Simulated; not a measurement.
### SiTe2 (model cell, started as fluorite): the cell at rest

It takes space group Fm-3m (No. 225, cubic). Conventional cell: a = 6.835 Å, b = 6.835 Å, c = 6.835 Å, α = 90.00°, β = 90.00°, γ = 90.00°. Nearest to Si lie 8 Te at 2.96 Å. Nearest to Te lie 4 Si at 2.96 Å. Farther neighbours and most contacts between anions are not listed.

```
Si Te
1.0
     0.00000    3.41773    3.41773
     3.41773    0.00000    3.41773
     3.41773    3.41773    0.00000
Si Te
1 2
Direct
  0.00000 0.00000 0.00000
  0.25000 0.25000 0.25000
  0.75000 0.75000 0.75000
```

```yaml
method: DFT PBEsol, scalar-relativistic, plane waves, PAW
program: unnamed code
settings_of_one_run: cutoff 420 eV, 12×12×12 k-mesh, Methfessel-Paxton occupations, smearing width 0.15 eV
cost: 4 runs, 15 s in all on 4 threads of Arm Neoverse V2, shared host (the runs of this entry)
notes: The structure was built from a prototype and need not be the compound’s stable phase. Spin-orbit coupling is left out, which can matter for the heavy elements here. The starting cell was built on a prototype and not taken from a measurement, so the phase need not exist.
space_group_after_relaxation_within_0p01_a: Fm-3m
lattice_constant_a: 6.835 Å
lattice_constant_b: 6.835 Å
lattice_constant_c: 6.835 Å
volume_per_atom: 26.6 Å³
```

The forces vanish by symmetry and the pressure is 0.000 GPa, within the tolerances set. The cell now holds 26.61 Å³/atom. The relaxation keeps the symmetry of its start, so it says nothing on stability against lower symmetry.

[Logs are printed without paths, hosts, clocks, repeated set-up lines and the standing remarks that a program may print on its own settings, such as how far it seeks lower states.]

[Hosts, paths, dates, database ids (printed as entryN), source tags and the programs' standing remarks are cut or masked in the printed files.]
